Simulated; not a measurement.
## Dielectric response of Mg2Ge (111) films

Aim: the electronic and static ε of antifluorite Mg2Ge (111) from films of several thicknesses in a field.

Method: plane-wave DFT, PBEsol, built-in PAW.

Most raw output is cut from this account.

## Step 1: The starting structure

The cell holds 6 atoms: 4 Mg and 2 Ge. Its edges and angles: a = 4.518 Å, b = 4.518 Å, c = 23.534 Å, α = 90.0°, β = 90.0°, γ = 120.0°. It derives from Mg2Ge (antifluorite Mg2Ge). Vacuum lies along c.

Structure file:

```cif
data_structure
_symmetry_space_group_name_H-M 'P 1'
_symmetry_Int_Tables_number 1
_cell_length_a 4.5184
_cell_length_b 4.5184
_cell_length_c 23.5339
_cell_angle_alpha 90.000
_cell_angle_beta 90.000
_cell_angle_gamma 120.000
_cell_volume 416.10
loop_
_atom_site_label
_atom_site_type_symbol
_atom_site_fract_x
_atom_site_fract_y
_atom_site_fract_z
_atom_site_occupancy
Mg1 Mg 0.66667 0.33333 0.38243 1
Ge2 Ge 0.33333 0.66667 0.42162 1
Mg3 Mg 0.00000 0.00000 0.46081 1
Mg4 Mg 0.33333 0.66667 0.53919 1
Ge5 Ge 0.00000 0.00000 0.57838 1
Mg6 Mg 0.66667 0.33333 0.61757 1
```

## Step 2: Relaxing the slab, 6 atoms, units 2

The structure is relaxed first, because levels and dipoles at a surface follow the positions of the outer atoms.

The input, input.yaml:

```yaml
crystal:
  lattice:
    - [4.51841233, 0.0, 0.0]
    - [-2.25920617, 3.91305986, 0.0]
    - [0.0, 0.0, 23.5339023302]
  atoms:
    - { symbol: Mg, position: [0.66666667, 0.33333333, 0.3824270142] }
    - { symbol: Ge, position: [0.33333333, 0.66666667, 0.4216180094] }
    - { symbol: Mg, position: [0.0, 0.0, 0.4608090047] }
    - { symbol: Mg, position: [0.33333333, 0.66666667, 0.5391909953] }
    - { symbol: Ge, position: [0.0, 0.0, 0.5783819906] }
    - { symbol: Mg, position: [0.66666667, 0.33333333, 0.6175729858] }
kpoints:
  mp_grid: { grid: [12, 12, 1] }
hamiltonian:
  xc: pbesol
scf:
  occupations: { method: fermi_dirac, width: 0.03 }
  convergence: { dr2_threshold: 1.0e-09 }
efield:
  axis: 3
  dipole_correction: true
  ramp_position: 0.97
  ramp_width: 0.06
relax:
  f_tol: 0.003
  max_steps: 100
output:
  eigenvalues: true
  write_potential: true
  write_density: true
  volumetric_format: npy
```

On the command line:

```
> dft run input.yaml --threads 4 --pin off --max-ram 12288MiB --backend cpu --events-out ev --progress --plain --runs-dir out
```

Run time: 42 s. Hardware: 4 threads of Arm Neoverse V1, shared host; peak memory 0.83 GiB; 2.7 min of CPU time.

The steps of the relaxation:

```csv
step,energy less that of the first step (eV),largest force component (eV/Å)
1,0.0000,0.5444
2,-0.1312,0.1599
3,-0.1388,0.0128
4,-0.1389,0.0018
```

Forces are held to the 6 operations that the run works with; a distortion that breaks them can't arise in this run.

The atoms that moved most (Å):

```
atom     dx     dy      dz  length
 Mg6  0.000  0.000  -0.207   0.207
 Mg1  0.000  0.000   0.207   0.207
 Ge5  0.000  0.000   0.072   0.072
 Ge2  0.000  0.000  -0.072   0.072
 Mg4  0.000  0.000  -0.050   0.050
 Mg3  0.000  0.000   0.050   0.050
```

Final coordinates:

```xyz
6
Lattice="4.5184 0.0000 0.0000 -2.2592 3.9131 0.0000 0.0000 0.0000 23.5339" Properties=species:S:1:pos:R:3
Mg    2.2592    1.3044    9.2071
Ge    0.0000    2.6087    9.8506
Mg    0.0000    0.0000   10.8942
Mg    0.0000    2.6087   12.6397
Ge    0.0000    0.0000   13.6833
Mg    2.2592    1.3044   14.3268
```

Numbers from this step:

* dipole along the normal: -1.23e-6 e·Å

Running mean over 3.689 Å of the planar mean; the ramp of the sawtooth is left out. Electron's electrostatic potential energy less the Fermi level against z:

| z (Å) | electron's electrostatic potential energy less the Fermi level (eV) |
| --- | --- |
| 3 | 3.14 |
| 4 | 3.14 |
| 5 | 3.13 |
| 6 | 3.05 |
| 7 | 2.33 |
| 8 | -0.477 |
| 9 | -2.97 |
| 10 | -4.37 |
| 11 | -4.79 |
| 12 | -4.46 |
| 13 | -4.69 |
| 14 | -3.97 |
| 15 | -1.85 |
| 16 | 0.937 |
| 17 | 2.85 |
| 18 | 3.11 |
| 19 | 3.13 |
| 20 | 3.14 |

The relaxation took 4 steps and lowered the energy by 0.14 eV; the largest force on the free atoms ends at 0.0018 eV/Å.

The gap is 0.65 eV.

## Step 3: Single point, 6 atoms, units 2, field 0.05 V/Å

A sawtooth potential applies the field, turning back in the middle of the vacuum. With the dipole correction the typed value is the field outside the slab. The induced dipole is small, so the SCF threshold is tight.

The input, input.yaml:

```yaml
crystal:
  lattice:
    - [4.5184123285, 2.9e-09, 0.0]
    - [-2.2592061668, 3.9130598598, 0.0]
    - [0.0, 0.0, 23.5339023302]
  atoms:
    - { symbol: Mg, position: [0.6666666667, 0.3333333333, 0.3912286739] }
    - { symbol: Ge, position: [0.3333333333, 0.6666666667, 0.4185703508] }
    - { symbol: Mg, position: [0.0, 0.0, 0.4629146693] }
    - { symbol: Mg, position: [0.3333333333, 0.6666666667, 0.5370852961] }
    - { symbol: Ge, position: [0.0, 0.0, 0.5814296868] }
    - { symbol: Mg, position: [0.6666666667, 0.3333333333, 0.608771323] }
kpoints:
  mp_grid: { grid: [12, 12, 1] }
hamiltonian:
  xc: pbesol
scf:
  occupations: { method: fermi_dirac, width: 0.03 }
  convergence: { dr2_threshold: 1.0e-10 }
efield:
  axis: 3
  dipole_correction: true
  ramp_position: 0.97
  ramp_width: 0.06
  amplitude: 0.05
output:
  write_potential: true
  write_density: true
  volumetric_format: npy
```

It took 13 s on 4 threads; peak memory 0.84 GiB; 49 s of CPU time.

This step gave:

| Quantity | Value |
| --- | --- |
| dipole along the normal | 0.03950 e·Å |

The dipole is 0.0395 e·Å, and the gap on the mesh 0.653 eV.

## Step 4: Single point, 6 atoms, units 2, field -0.05 V/Å

input.yaml: that of step 3 with these lines changed.

```diff
@@ -24,3 +24,3 @@
   ramp_width: 0.06
-  amplitude: 0.05
+  amplitude: -0.05
 output:
```

Wall time 12 s (4 threads); peak memory 0.83 GiB; 48 s of CPU time.

The dipole is -0.0395 e·Å, and the gap on the mesh 0.653 eV.

## Step 5: Response with the atoms held, 6 atoms, units 2

This step: plane-wave DFT, PBEsol, built-in PAW; response to a field along the normal, atoms held.

The two fields give this film's response with the atoms held: the electronic part.

This step gave:

| Item | Value |
| --- | --- |
| equivalent conductor thickness p/(ε₀AE) | 8.084 Å |
| distance between the outer atoms | 5.120 Å |
| thickness | 7.378 Å |

Local field over the applied field, running mean. From the potentials at -0.05 and 0.05 V/Å; running mean over 3.689 Å, taken twice. Table of local field over applied field by z:

```
z (Å)  local field over applied field
 4.27                           0.970
 4.71                           0.960
 5.15                           0.930
 5.44                           0.902
 5.88                           0.848
 6.32                           0.780
 6.77                           0.700
 7.06                           0.640
 7.50                           0.544
 7.94                           0.444
 8.38                           0.347
 8.68                           0.289
 9.12                           0.212
 9.56                           0.150
10.00                           0.103
10.30                          0.0786
10.74                          0.0530
11.18                          0.0387
11.62                          0.0330
11.91                          0.0330
12.36                          0.0387
12.80                          0.0530
13.24                          0.0786
13.53                           0.103
13.97                           0.150
14.41                           0.212
14.86                           0.289
15.15                           0.347
15.59                           0.444
16.03                           0.544
16.47                           0.640
16.77                           0.700
17.21                           0.780
17.65                           0.848
18.09                           0.902
18.39                           0.930
18.83                           0.960
19.27                           0.969
```

Electrons, planar mean, per unit field. The induced electron density by z:

```
z (Å)  induced electron density (e/Å³ per V/Å)
 4.27                                   1.5e-5
 4.71                                   3.4e-5
 5.15                                   7.4e-5
 5.44                                   1.2e-4
 5.88                                   2.6e-4
 6.32                                   5.2e-4
 6.77                                  0.00102
 7.06                                  0.00152
 7.50                                  0.00248
 7.94                                  0.00322
 8.38                                  0.00295
 8.68                                  0.00192
 9.12                                  -3.3e-5
 9.56                                  -3.3e-4
10.00                                   3.3e-5
10.30                                   2.6e-4
10.74                                  -3.8e-4
11.18                                 -0.00104
11.62                                  -3.8e-4
11.91                                   3.8e-4
12.36                                  0.00104
12.80                                   3.8e-4
13.24                                  -2.6e-4
13.53                                  -3.3e-5
13.97                                   3.3e-4
14.41                                   3.3e-5
14.86                                 -0.00192
15.15                                 -0.00295
15.59                                 -0.00322
16.03                                 -0.00248
16.47                                 -0.00152
16.77                                 -0.00102
17.21                                  -5.2e-4
17.65                                  -2.6e-4
18.09                                  -1.2e-4
18.39                                  -7.4e-5
18.83                                  -3.4e-5
19.27                                  -1.5e-5
```

By hand: between -0.05 and 0.05 V/Å the dipole changes by 0.07899 e·Å, a slope of 0.7899 e·Å²/V. A perfect conductor of thickness t has p = ε₀AEt, so t = 180.95 × 0.7899 / 17.681 = 8.08 Å (e/ε₀ = 180.95 V·Å, A in Å²).

The induced dipole is that of a conductor 8.08 Å thick.

## Step 6: Field on, atoms free, 6 atoms, field 0.05 V/Å

This step: plane-wave DFT, PBEsol, built-in PAW.

Now the atoms may follow the field. A weak field makes forces of meV/Å to tens of meV/Å, so the force tolerance is set well below the usual one.

input.yaml: that of step 4 with these lines changed.

```diff
@@ -24,3 +24,6 @@
   ramp_width: 0.06
-  amplitude: -0.05
+  amplitude: 0.05
+relax:
+  f_tol: 0.0006
+  max_steps: 70
 output:
```

The job ended after 32 s (4 threads; peak memory 0.79 GiB).

No atom moved by 0.005 Å in the relaxation.

This step gave:

```yaml
dipole_along_the_normal: 0.04053 e·Å
```

The relaxation took 5 steps and lowered the energy by 2.7e-5 eV; the largest force on the free atoms ends at 4.4e-5 eV/Å.

The dipole is 0.0405 e·Å, and the gap on the mesh 0.654 eV.

## Step 7: Relaxing in the field, 6 atoms, field -0.05 V/Å

The opposite sign, again from the field-free geometry; the difference of the two cancels what relaxes without a field.

input.yaml: that of step 6 with these lines changed.

```diff
@@ -24,3 +24,3 @@
   ramp_width: 0.06
-  amplitude: 0.05
+  amplitude: -0.05
 relax:
```

Run time: 28 s. Hardware: 4 threads; peak memory 0.79 GiB.

Hardly anything moved in the relaxation; the energy changed by under 0.2 meV an atom.

The relaxation took 4 steps and lowered the energy by 2.7e-5 eV; the largest force on the free atoms ends at 2.6e-5 eV/Å.

The dipole is -0.0405 e·Å, and the gap on the mesh 0.654 eV.

## Step 8: Response with the atoms relaxed, 6 atoms, units 2

This step: plane-wave DFT, PBEsol, built-in PAW; response to a field along the normal, atoms relaxed.

The two relaxed runs give the static response.

Numbers from this step:

| Quantity | Value |
| --- | --- |
| equivalent conductor thickness p/(ε₀AE) | 8.295 Å |
| distance between the outer atoms | 5.121 Å |

Local field over the applied field, running mean. From the potentials at -0.05 and 0.05 V/Å; running mean over 3.689 Å, taken twice. The local field over applied field by z:

| z (Å) | local field over applied field |
| --- | --- |
| 4.27 | 0.972 |
| 4.71 | 0.964 |
| 5.15 | 0.937 |
| 5.44 | 0.908 |
| 5.88 | 0.839 |
| 6.32 | 0.759 |
| 6.77 | 0.679 |
| 7.06 | 0.622 |
| 7.50 | 0.523 |
| 7.94 | 0.418 |
| 8.38 | 0.314 |
| 8.68 | 0.248 |
| 9.12 | 0.165 |
| 9.56 | 0.122 |
| 10.00 | 0.0965 |
| 10.30 | 0.0797 |
| 10.74 | 0.0549 |
| 11.18 | 0.0347 |
| 11.62 | 0.0267 |
| 11.91 | 0.0267 |
| 12.36 | 0.0347 |
| 12.80 | 0.0549 |
| 13.24 | 0.0797 |
| 13.53 | 0.0965 |
| 13.97 | 0.122 |
| 14.41 | 0.165 |
| 14.86 | 0.248 |
| 15.15 | 0.314 |
| 15.59 | 0.418 |
| 16.03 | 0.523 |
| 16.47 | 0.622 |
| 16.77 | 0.679 |
| 17.21 | 0.759 |
| 17.65 | 0.839 |
| 18.09 | 0.908 |
| 18.39 | 0.937 |
| 18.83 | 0.964 |
| 19.27 | 0.972 |

The induced dipole is that of a conductor 8.29 Å thick.

## Step 9: Relaxing the slab, 9 atoms, units 3

This step: plane-wave DFT, PBEsol, built-in PAW.

System of this step: Mg2Ge (111), 3 units. The cell holds 9 atoms: 6 Mg and 3 Ge. Its edges and angles: a = 4.518 Å, b = 4.518 Å, c = 27.223 Å, α = 90.0°, β = 90.0°, γ = 120.0°. It derives from Mg2Ge (antifluorite Mg2Ge). Vacuum lies along c.

The next thickness, treated alike, so that differences show the interior and the faces cancel.

The input, input.yaml:

```yaml
crystal:
  lattice:
    - [4.51841233, 0.0, 0.0]
    - [-2.25920617, 3.91305986, 0.0]
    - [0.0, 0.0, 27.2231705503]
  atoms:
    - { symbol: Mg, position: [0.66666667, 0.33333333, 0.3306007279] }
    - { symbol: Ge, position: [0.33333333, 0.66666667, 0.3644805823] }
    - { symbol: Mg, position: [0.0, 0.0, 0.3983604367] }
    - { symbol: Mg, position: [0.33333333, 0.66666667, 0.4661201456] }
    - { symbol: Ge, position: [0.0, 0.0, 0.5] }
    - { symbol: Mg, position: [0.66666667, 0.33333333, 0.5338798544] }
    - { symbol: Mg, position: [0.0, 0.0, 0.6016395633] }
    - { symbol: Ge, position: [0.66666667, 0.33333333, 0.6355194177] }
    - { symbol: Mg, position: [0.33333333, 0.66666667, 0.6693992721] }
kpoints:
  mp_grid: { grid: [12, 12, 1] }
hamiltonian:
  xc: pbesol
scf:
  occupations: { method: fermi_dirac, width: 0.03 }
  convergence: { dr2_threshold: 1.0e-09 }
efield:
  axis: 3
  dipole_correction: true
  ramp_position: 0.97
  ramp_width: 0.06
relax:
  f_tol: 0.003
  max_steps: 100
output:
  eigenvalues: true
  write_potential: true
  write_density: true
  volumetric_format: npy
  elf: true
```

Run time: 90 s. Hardware: 4 threads; peak memory 1.2 GiB.

Relaxation path:

```
step  energy less that of the first step (eV)  largest force component (eV/Å)
   1                                   0.0000                          0.5548
   2                                  -0.1272                          0.1995
   3                                  -0.1353                          0.0659
   4                                  -0.1361                          0.0052
   5                                  -0.1362                          0.0011
```

The run keeps the 6 symmetry operations that it works with, so distortions that break them were not tested.

The atoms that moved most (Å):

| atom | dx | dy | dz | length |
| --- | --- | --- | --- | --- |
| Mg9 | 0.000 | 0.000 | -0.211 | 0.211 |
| Mg1 | 0.000 | 0.000 | 0.211 | 0.211 |
| Ge2 | 0.000 | 0.000 | -0.055 | 0.055 |
| Ge8 | 0.000 | 0.000 | 0.055 | 0.055 |
| Mg7 | 0.000 | 0.000 | -0.034 | 0.034 |
| Mg3 | 0.000 | 0.000 | 0.034 | 0.034 |
| Mg6 | 0.000 | 0.000 | 0.013 | 0.013 |
| Mg4 | 0.000 | 0.000 | -0.013 | 0.013 |

The relaxation took 5 steps and lowered the energy by 0.14 eV; the largest force on the free atoms ends at 0.0011 eV/Å.

The gap is 0.48 eV.

## Step 10: Atoms held, 9 atoms, units 3, field 0.05 V/Å

The input, input.yaml:

```yaml
crystal:
  lattice:
    - [4.5184123285, 2.9e-09, 0.0]
    - [-2.2592061668, 3.9130598598, 0.0]
    - [0.0, 0.0, 27.2231705503]
  atoms:
    - { symbol: Mg, position: [0.6666666667, 0.3333333333, 0.3383380539] }
    - { symbol: Ge, position: [0.3333333333, 0.6666666667, 0.3624516702] }
    - { symbol: Mg, position: [0.0, 0.0, 0.3996037435] }
    - { symbol: Mg, position: [0.3333333333, 0.6666666667, 0.4656538404] }
    - { symbol: Ge, position: [0.0, 0.0, 0.5000000053] }
    - { symbol: Mg, position: [0.6666666667, 0.3333333333, 0.5343461622] }
    - { symbol: Mg, position: [0.0, 0.0, 0.600396256] }
    - { symbol: Ge, position: [0.6666666667, 0.3333333333, 0.6375483292] }
    - { symbol: Mg, position: [0.3333333333, 0.6666666667, 0.6616619394] }
kpoints:
  mp_grid: { grid: [12, 12, 1] }
hamiltonian:
  xc: pbesol
scf:
  occupations: { method: fermi_dirac, width: 0.03 }
  convergence: { dr2_threshold: 1.0e-10 }
efield:
  axis: 3
  dipole_correction: true
  ramp_position: 0.97
  ramp_width: 0.06
  amplitude: 0.05
output:
  write_potential: true
  write_density: true
  volumetric_format: npy
```

The job ended after 25 s (4 threads; peak memory 1.3 GiB).

The dipole is 0.0567 e·Å, and the gap on the mesh 0.475 eV.

## Step 11: Single point, 9 atoms, units 3, field -0.05 V/Å

input.yaml: that of step 10 with these lines changed.

```diff
@@ -27,3 +27,3 @@
   ramp_width: 0.06
-  amplitude: 0.05
+  amplitude: -0.05
 output:
```

It took 26 s on 4 threads; peak memory 1.3 GiB; 1.7 min of CPU time.

The dipole is -0.0567 e·Å, and the gap on the mesh 0.475 eV.

## Step 12: Response with the atoms held, 9 atoms, units 3

This step: plane-wave DFT, PBEsol, built-in PAW; response to a field along the normal, atoms held.

Local field over the applied field, running mean. From the potentials at -0.05 and 0.05 V/Å; running mean over 3.689 Å, taken twice. Table of local field over applied field by z:

| z (Å) | local field over applied field |
| --- | --- |
| 4.5 | 0.967 |
| 5.0 | 0.940 |
| 5.5 | 0.894 |
| 6.0 | 0.829 |
| 6.5 | 0.747 |
| 7.0 | 0.650 |
| 7.5 | 0.542 |
| 8.0 | 0.429 |
| 8.5 | 0.322 |
| 9.0 | 0.231 |
| 9.5 | 0.159 |
| 10.0 | 0.106 |
| 10.5 | 0.0700 |
| 11.0 | 0.0501 |
| 11.5 | 0.0429 |
| 12.0 | 0.0431 |
| 12.5 | 0.0449 |
| 13.0 | 0.0457 |
| 13.5 | 0.0457 |
| 14.0 | 0.0457 |
| 14.5 | 0.0454 |
| 15.0 | 0.0439 |
| 15.5 | 0.0425 |
| 16.0 | 0.0456 |
| 16.5 | 0.0593 |
| 17.0 | 0.0879 |
| 17.5 | 0.134 |
| 18.0 | 0.197 |
| 18.5 | 0.279 |
| 19.0 | 0.380 |
| 19.5 | 0.491 |
| 20.0 | 0.603 |
| 20.5 | 0.706 |
| 21.0 | 0.795 |
| 21.5 | 0.867 |
| 22.0 | 0.922 |
| 22.5 | 0.958 |

The induced dipole is that of a conductor 11.60 Å thick.

## Step 13: Field on, atoms free, 9 atoms, units 3, field 0.05 V/Å

This step: plane-wave DFT, PBEsol, built-in PAW.

The same pair of relaxations in the field for this thickness.

input.yaml: that of step 11 with these lines changed.

```diff
@@ -27,3 +27,6 @@
   ramp_width: 0.06
-  amplitude: -0.05
+  amplitude: 0.05
+relax:
+  f_tol: 0.0006
+  max_steps: 70
 output:
```

Wall time 57 s (4 threads); peak memory 1.1 GiB.

Hardly anything moved in the relaxation; the energy changed by under 0.2 meV an atom.

The relaxation took 4 steps and lowered the energy by 3.2e-5 eV; the largest force on the free atoms ends at 1.0e-4 eV/Å.

The dipole is 0.0579 e·Å, and the gap on the mesh 0.475 eV.

## Step 14: Field on, atoms free, 9 atoms, units 3, field -0.05 V/Å

input.yaml: that of step 13 with these lines changed.

```diff
@@ -27,3 +27,3 @@
   ramp_width: 0.06
-  amplitude: 0.05
+  amplitude: -0.05
 relax:
```

Run time: 54 s. Hardware: 4 threads; peak memory 1.1 GiB; 3.6 min of CPU time.

Hardly anything moved in the relaxation; the energy changed by under 0.2 meV an atom.

The relaxation took 4 steps and lowered the energy by 3.2e-5 eV; the largest force on the free atoms ends at 1.0e-4 eV/Å.

The dipole is -0.0579 e·Å, and the gap on the mesh 0.475 eV.

## Step 15: Response with the atoms relaxed, 9 atoms, units 3

This step: plane-wave DFT, PBEsol, built-in PAW; response to a field along the normal, atoms relaxed.

Local field over the applied field, running mean. From the potentials at -0.05 and 0.05 V/Å; running mean over 3.689 Å, taken twice. The local field over applied field by z:

```csv
z (Å),local field over applied field
5,0.947
6,0.818
7,0.635
8,0.404
9,0.183
10,0.0946
11,0.0311
12,0.0350
13,0.0477
14,0.0428
15,0.0392
16,0.0281
17,0.0776
18,0.150
19,0.351
20,0.588
21,0.778
22,0.931
```

The induced dipole is that of a conductor 11.86 Å thick.

(Part 1 of 2 ends here.)

[Logs are printed without paths, hosts, clocks, repeated set-up lines and the standing remarks that a program may print on its own settings, such as how far it seeks lower states.]

[Hosts, paths, dates, database ids (printed as entryN), source tags and the programs' standing remarks are cut or masked in the printed files.]

[Maps of the electrostatic potential energy from the program leave out the sawtooth potential of an applied field or a dipole correction, so their vacuum need not be flat; planar profiles and work functions include it.]
